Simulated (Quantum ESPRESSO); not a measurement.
# Band extrema and thermoelectric coefficients of CdF2 (invented, CdI2 type), part 3 of 5

Aim: where do the bands of CdF2 (invented, CdI2 type) have their extrema, how heavy are electrons and holes, and what Seebeck coefficient follows?

Quantum ESPRESSO 7.5; DFT PBE, scalar-relativistic, plane waves, GBRV ultrasoft pseudopotentials.

So far, gap on the ground-state mesh (eV): step 2 (a first look on a coarse mesh) 3.17; step 3 (relaxing the structure) 3.25. The relaxed cell has a = 3.547, c = 4.636 Å (conventional setting).

## (4) Ground state

The self-consistent density of the unstrained cell, on which its band runs build.

Contents of scf.in:

```
&control
   calculation = 'scf'
   prefix = 'x'
   outdir = './tmp'
   pseudo_dir = './pseudo'
   tprnfor = .true.
   tstress = .true.
/
&system
   ibrav = 0
   nat = 3
   ntyp = 2
   ecutwfc = 45.0
   ecutrho = 270.0
   occupations = 'fixed'
   nbnd = 15
/
&electrons
   conv_thr = 1.0d-12
   mixing_beta = 0.7
   electron_maxstep = 100
/
ATOMIC_SPECIES
 Cd    112.4140  Cd.upf
 F      18.9984  F.upf
CELL_PARAMETERS angstrom
     3.546731474    0.000000000    0.000000000
    -1.773365737    3.071559557    0.000000000
     0.000000000    0.000000000    4.636120192
ATOMIC_POSITIONS crystal
 Cd     0.000000000   0.000000000   0.000000000
 F      0.333333333   0.666666667   0.216182014
 F      0.666666667   0.333333333   0.783817986
K_POINTS automatic
 9 9 4 0 0 0
```

On the command line:

```bash
OMP_NUM_THREADS=1 mpirun -n 4 pw.x -nk 4 -in scf.in > scf.out
```

The log of the run:

```text
[banner, memory and clock lines left out]
Program PWSCF v.7.5

     Message from routine setup:
     using ibrav=0 with symmetry is DISCOURAGED, use correct ibrav instead

     G-vector sticks info

     bravais-lattice index     =            0
     lattice parameter (alat)  =       6.7024  a.u.
     unit-cell volume          =     340.8306 (a.u.)^3
     number of atoms/cell      =            3
     number of atomic types    =            2
     number of electrons       =        26.00
     number of Kohn-Sham states=           15
     kinetic-energy cutoff     =      45.0000  Ry
     charge density cutoff     =     270.0000  Ry
     scf convergence threshold =      1.0E-12
     mixing beta               =       0.7000
     number of iterations used =            8  plain     mixing
     Exchange-correlation=  SLA  PW   PBX  PBC
                           (   1   4   3   4   0   0   0)

     celldm(1)=   6.702351  celldm(2)=   0.000000  celldm(3)=   0.000000
     celldm(4)=   0.000000  celldm(5)=   0.000000  celldm(6)=   0.000000

     crystal axes: (cart. coord. in units of alat)
               a(1) = (   1.000000   0.000000   0.000000 )
               a(2) = (  -0.500000   0.866025   0.000000 )
               a(3) = (   0.000000   0.000000   1.307153 )

     reciprocal axes: (cart. coord. in units 2 pi/alat)
               b(1) = (  1.000000  0.577350 -0.000000 )
               b(2) = (  0.000000  1.154701  0.000000 )
               b(3) = (  0.000000 -0.000000  0.765021 )

     PseudoPot. # 1 for Cd read from file:
     ./pseudo/Cd.upf
     Pseudo is Ultrasoft + core correction, Zval = 12.0
     Using radial grid of  889 points,  6 beta functions with:
                l(1) =   0
                l(2) =   0
                l(3) =   1
                l(4) =   1
                l(5) =   2
                l(6) =   2
     Q(r) pseudized with  6 coefficients,  rinner =    1.000   1.000   1.000
                                                       1.000   1.000

     PseudoPot. # 2 for F  read from file:
     ./pseudo/F.upf
     Pseudo is Ultrasoft, Zval =  7.0
     Using radial grid of  799 points,  4 beta functions with:
                l(1) =   0
                l(2) =   0
                l(3) =   1
                l(4) =   1
     Q(r) pseudized with  8 coefficients,  rinner =    0.950   0.950   0.950

     atomic species   valence    mass     pseudopotential
     Cd               12.00   112.41400     Cd( 1.00)
     F                 7.00    18.99840     F ( 1.00)

     12 Sym. Ops., with inversion, found

   Cartesian axes

     site n.     atom                  positions (alat units)
         1        Cd     tau(   1) = (   0.0000000   0.0000000   0.0000000  )
         2        F      tau(   2) = (  -0.0000000   0.5773503   0.2825829  )
         3        F      tau(   3) = (   0.5000000   0.2886751   1.0245699  )

     number of k points=    43
                       cart. coord. in units 2pi/alat
        k(    1) = (   0.0000000   0.0000000   0.0000000), wk =   0.0061728
        k(    2) = (   0.0000000   0.0000000   0.1912554), wk =   0.0123457
        k(    3) = (   0.0000000   0.0000000  -0.3825107), wk =   0.0061728
        k(    4) = (   0.0000000   0.1283001   0.0000000), wk =   0.0370370
        k(    5) = (   0.0000000   0.1283001   0.1912554), wk =   0.0370370
        k(    6) = (   0.0000000   0.1283001  -0.3825107), wk =   0.0370370
        k(    7) = (   0.0000000   0.2566001   0.0000000), wk =   0.0370370
        k(    8) = (   0.0000000   0.2566001   0.1912554), wk =   0.0370370
        k(    9) = (   0.0000000   0.2566001  -0.3825107), wk =   0.0370370
        k(   10) = (   0.0000000   0.3849002   0.0000000), wk =   0.0370370
        k(   11) = (   0.0000000   0.3849002   0.1912554), wk =   0.0370370
        k(   12) = (   0.0000000   0.3849002  -0.3825107), wk =   0.0370370
        k(   13) = (   0.0000000   0.5132002   0.0000000), wk =   0.0370370
        k(   14) = (   0.0000000   0.5132002   0.1912554), wk =   0.0370370
        k(   15) = (   0.0000000   0.5132002  -0.3825107), wk =   0.0370370
        k(   16) = (   0.1111111   0.1924501   0.0000000), wk =   0.0370370
[...]
k(   36) = (   0.3333333   0.5773503  -0.3825107), wk =   0.0123457
        k(   37) = (   0.0000000   0.1283001  -0.1912554), wk =   0.0370370
        k(   38) = (   0.0000000   0.2566001  -0.1912554), wk =   0.0370370
        k(   39) = (   0.0000000   0.3849002  -0.1912554), wk =   0.0370370
        k(   40) = (   0.0000000   0.5132002  -0.1912554), wk =   0.0370370
        k(   41) = (  -0.1111111   0.3207501  -0.1912554), wk =   0.0740741
        k(   42) = (  -0.1111111   0.4490502  -0.1912554), wk =   0.0740741
        k(   43) = (  -0.2222222   0.5132002  -0.1912554), wk =   0.0740741

     Dense  grid:    25539 G-vectors     FFT dimensions: (  36,  36,  45)

     Smooth grid:    13867 G-vectors     FFT dimensions: (  30,  30,  40)

     Initial potential from superposition of free atoms

     starting charge      25.5000, renormalised to      26.0000

     negative rho (up, down):  2.192E-02 0.000E+00
     Starting wfcs are   17 randomized atomic wfcs

     per-process dynamical memory:    24.7 Mb

     Self-consistent Calculation

     iteration #  1     ecut=    45.00 Ry     beta= 0.70
     Davidson diagonalization with overlap
     ethr =  1.00E-02,  avg # of iterations =  2.0

     Threshold (ethr) on eigenvalues was too large:
     Diagonalizing with lowered threshold

     Davidson diagonalization with overlap
     ethr =  5.11E-04,  avg # of iterations =  1.0

     negative rho (up, down):  2.202E-02 0.000E+00

     total energy              =    -212.05381604 Ry
     estimated scf accuracy    <       0.12781319 Ry

     iteration #  2     ecut=    45.00 Ry     beta= 0.70
     Davidson diagonalization with overlap
     ethr =  4.92E-04,  avg # of iterations =  2.3

     negative rho (up, down):  2.231E-02 0.000E+00

     total energy              =    -212.07435203 Ry
     estimated scf accuracy    <       0.15019650 Ry

     iteration #  3     ecut=    45.00 Ry     beta= 0.70
     Davidson diagonalization with overlap
     ethr =  4.92E-04,  avg # of iterations =  2.0

     negative rho (up, down):  2.242E-02 0.000E+00

     total energy              =    -212.10506023 Ry
     estimated scf accuracy    <       0.00147270 Ry

     iteration #  4     ecut=    45.00 Ry     beta= 0.70
     Davidson diagonalization with overlap
     ethr =  5.66E-06,  avg # of iterations =  3.0

     negative rho (up, down):  2.242E-02 0.000E+00

     total energy              =    -212.10517264 Ry
[...]
negative rho (up, down):  2.247E-02 0.000E+00

     End of self-consistent calculation

          k = 0.0000 0.0000 0.0000 (  1729 PWs)   bands (ev):

   -18.5715 -18.0641  -3.7800  -3.7800  -3.4345  -2.8040  -2.8040   0.0144
     0.4950   0.4950   1.1298   1.6199   1.6199   4.9344  10.8067

          k = 0.0000 0.0000 0.1913 (  1735 PWs)   bands (ev):

   -18.5433 -18.0939  -3.7768  -3.7768  -3.3786  -2.8069  -2.8069   0.0496
     0.4679   0.4679   0.8205   1.6502   1.6502   5.5165   9.7221

          k = 0.0000 0.0000-0.3825 (  1734 PWs)   bands (ev):

   -18.5108 -18.1280  -3.7737  -3.7737  -3.3198  -2.8096  -2.8096   0.1328
     0.4420   0.4420   0.4941   1.6794   1.6794   6.2747   8.6566

          k = 0.0000 0.1283 0.0000 (  1725 PWs)   bands (ev):

   -18.5455 -18.0761  -3.7240  -3.7044  -3.3799  -2.8423  -2.8199  -0.1597
     0.4137   0.4425   1.1215   1.5016   1.6049   5.3285  11.1091

          k = 0.0000 0.1283 0.1913 (  1733 PWs)   bands (ev):

   -18.5189 -18.1038  -3.7252  -3.7076  -3.3286  -2.8464  -2.8217  -0.1838
     0.4505   0.4560   0.9054   1.4956   1.5939   5.8487   9.9734

          k = 0.0000 0.1283-0.3825 (  1734 PWs)   bands (ev):

   -18.4878 -18.1361  -3.7196  -3.7107  -3.2779  -2.8499  -2.8260  -0.1767
     0.4138   0.5401   0.6166   1.4995   1.6407   6.5421   8.9002

          k = 0.0000 0.2566 0.0000 (  1720 PWs)   bands (ev):

   -18.4766 -18.1090  -3.5886  -3.5135  -3.2334  -2.9318  -2.8345  -0.5246
     0.2349   0.2599   0.9443   1.3452   1.5997   6.3036  11.9055

          k = 0.0000 0.2566 0.1913 (  1744 PWs)   bands (ev):

   -18.4551 -18.1305  -3.5964  -3.5416  -3.2006  -2.9273  -2.8343  -0.5772
     0.3139   0.4120   0.9753   1.0962   1.5487   6.6975  10.6314

          k = 0.0000 0.2566-0.3825 (  1738 PWs)   bands (ev):

   -18.4276 -18.1583  -3.5916  -3.5422  -3.1845  -2.9241  -2.8398  -0.5610
     0.2902   0.3876   0.8053   1.1916   1.5775   7.2506   9.5232

          k = 0.0000 0.3849 0.0000 (  1734 PWs)   bands (ev):

   -18.3879 -18.1557  -3.4689  -3.3959  -3.0040  -2.9486  -2.7727  -0.7973
    -0.0941  -0.0293   0.6276   1.3408   1.6344   7.5155  12.1020

          k = 0.0000 0.3849 0.1913 (  1736 PWs)   bands (ev):

   -18.3745 -18.1680  -3.4832  -3.4387  -3.0240  -2.9075  -2.7704  -0.8312
    -0.0010   0.0401   0.7920   1.1176   1.5700   7.7679  11.4436

          k = 0.0000 0.3849-0.3825 (  1730 PWs)   bands (ev):

   -18.3522 -18.1896  -3.4850  -3.4421  -3.0310  -2.8887  -2.7736  -0.7880
    -0.1806   0.0543   0.8606   1.1779   1.5612   8.1737  10.2859

          k = 0.0000 0.5132 0.0000 (  1748 PWs)   bands (ev):

   -18.3079 -18.2076  -3.4414  -3.4270  -2.9035  -2.7248  -2.6576  -0.9024
    -0.4527  -0.2688   0.4618   1.3523   1.6712   8.6180  10.9428

          k = 0.0000 0.5132 0.1913 (  1736 PWs)   bands (ev):

   -18.3018 -18.2120  -3.4778  -3.4419  -2.8823  -2.7226  -2.6570  -0.9177
    -0.5110  -0.2046   0.6313   1.2874   1.6143   8.7320  11.2269

          k = 0.0000 0.5132-0.3825 (  1742 PWs)   bands (ev):

   -18.2860 -18.2265  -3.5023  -3.4519  -2.8431  -2.7249  -2.6579  -0.8548
    -0.7189  -0.1578   0.7779   1.3018   1.5742   8.9684  10.7850

          k = 0.1111 0.1925 0.0000 (  1733 PWs)   bands (ev):

   -18.4982 -18.0985  -3.6287  -3.5624  -3.2858  -2.9026  -2.8406  -0.4366
     0.3053   0.3133   1.0574   1.4107   1.5221   6.0083  11.6608

          k = 0.1111 0.1925 0.1913 (  1742 PWs)   bands (ev):

[...]
k = 0.1111 0.1925-0.3825 (  1732 PWs)   bands (ev):

[...]
k = 0.1111 0.3208 0.0000 (  1731 PWs)   bands (ev):

[...]
k = 0.1111 0.3208 0.1913 (  1735 PWs)   bands (ev):

[...]
k = 0.1111 0.3208-0.3825 (  1726 PWs)   bands (ev):

[...]
k = 0.1111 0.4491 0.0000 (  1737 PWs)   bands (ev):

[...]
k = 0.1111 0.4491 0.1913 (  1736 PWs)   bands (ev):

[...]
k = 0.1111 0.4491-0.3825 (  1744 PWs)   bands (ev):

[...]
k = 0.1111 0.5774 0.0000 (  1750 PWs)   bands (ev):

[...]
k = 0.1111 0.5774 0.1913 (  1743 PWs)   bands (ev):

[...]
k = 0.1111 0.5774-0.3825 (  1750 PWs)   bands (ev):

[...]
k = 0.2222 0.3849 0.0000 (  1733 PWs)   bands (ev):

[...]
k = 0.2222 0.3849 0.1913 (  1734 PWs)   bands (ev):

[...]
k = 0.2222 0.3849-0.3825 (  1736 PWs)   bands (ev):

[...]
k = 0.2222 0.5132 0.0000 (  1754 PWs)   bands (ev):

[...]
k = 0.2222 0.5132 0.1913 (  1743 PWs)   bands (ev):

[...]
k = 0.2222 0.5132-0.3825 (  1740 PWs)   bands (ev):

[...]
k = 0.3333 0.5774 0.0000 (  1773 PWs)   bands (ev):

[...]
k = 0.3333 0.5774 0.1913 (  1740 PWs)   bands (ev):

[...]
k = 0.3333 0.5774-0.3825 (  1734 PWs)   bands (ev):

   -18.2458 -18.2458  -3.2422  -3.2422  -2.8559  -2.8559  -2.8045  -1.1802
    -0.2191  -0.2191   0.0325   1.5116   1.5116   9.5673  11.6535

          k = 0.0000 0.1283-0.1913 (  1733 PWs)   bands (ev):

   -18.5186 -18.1042  -3.7184  -3.7091  -3.3295  -2.8458  -2.8243  -0.1529
     0.4013   0.4203   0.9168   1.4854   1.6507   5.8450   9.9674

          k = 0.0000 0.2566-0.1913 (  1744 PWs)   bands (ev):

   -18.4529 -18.1330  -3.5837  -3.5170  -3.2118  -2.9314  -2.8401  -0.5060
     0.2067   0.2382   0.8415   1.3699   1.6266   6.6928  10.5755

          k = 0.0000 0.3849-0.1913 (  1736 PWs)   bands (ev):

   -18.3686 -18.1744  -3.4706  -3.3995  -3.0166  -2.9242  -2.7761  -0.7494
    -0.2538  -0.0157   0.6582   1.4149   1.6264   7.7954  11.1899

          k = 0.0000 0.5132-0.1913 (  1736 PWs)   bands (ev):

   -18.2942 -18.2198  -3.4664  -3.4372  -2.8658  -2.7264  -2.6586  -0.8702
    -0.6323  -0.2243   0.5771   1.4020   1.6336   8.7855  11.0023

          k =-0.1111 0.3208-0.1913 (  1735 PWs)   bands (ev):

   -18.4001 -18.1569  -3.4934  -3.3696  -3.1383  -2.9723  -2.8085  -0.7435
    -0.0388   0.1968   0.7592   1.2987   1.5727   7.4008  11.0811

          k =-0.1111 0.4491-0.1913 (  1736 PWs)   bands (ev):

   -18.3217 -18.1991  -3.4261  -3.3546  -2.9190  -2.8928  -2.7126  -0.9282
    -0.4426  -0.0564   0.5850   1.3633   1.5758   8.4666  11.4199

          k =-0.2222 0.5132-0.1913 (  1743 PWs)   bands (ev):

   -18.2779 -18.2230  -3.3385  -3.2389  -2.9323  -2.8484  -2.7205  -1.1804
    -0.3606  -0.0593   0.3962   1.3104   1.4806   9.1113  11.8594

     highest occupied, lowest unoccupied level (ev):     1.6794    4.9344

!    total energy              =    -212.10522957 Ry
     estimated scf accuracy    <          8.7E-14 Ry

     The total energy is the sum of the following terms:
     one-electron contribution =     -98.05026457 Ry
     hartree contribution      =      68.26454336 Ry
     xc contribution           =     -58.17112983 Ry
     ewald contribution        =    -124.14837853 Ry

     convergence has been achieved in  11 iterations

     negative rho (up, down):  2.247E-02 0.000E+00

     Forces acting on atoms (cartesian axes, Ry/au):

     atom    1 type  1   force =     0.00000000    0.00000000    0.00000000
     atom    2 type  2   force =     0.00000000   -0.00000000    0.00000368
     atom    3 type  2   force =    -0.00000000   -0.00000000   -0.00000368

     Total force =     0.000005     Total SCF correction =     0.000000

     Computing stress (Cartesian axis) and pressure

     negative rho (up, down):  2.247E-02 0.000E+00
          total   stress  (Ry/bohr**3)                   (kbar)     P=        6.21
   0.00005200  -0.00000000   0.00000000            7.65       -0.00        0.00
   0.00000000   0.00005200  -0.00000000            0.00        7.65       -0.00
   0.00000000   0.00000000   0.00002261            0.00        0.00        3.33

     XML data file, charge density, pseudopotentials, collected wavefunctions
```

Wall time 7.9 s (4 MPI ranks of Arm Neoverse V1, shared host); peak memory 0.08 GiB.

At this level the gap is 3.25 eV on the k-mesh of the self-consistent run, which can miss the band edges.

[end of part 3 of 5]

[Launcher and loader lines and one remark on files are left out of these logs.]

[Logs are printed without paths, hosts, clocks, repeated set-up lines and the standing remarks that a program may print on its own settings, such as how far it seeks lower states.]

[Hosts, paths, dates, database ids (printed as entryN), source tags and the programs' standing remarks are cut or masked in the printed files.]
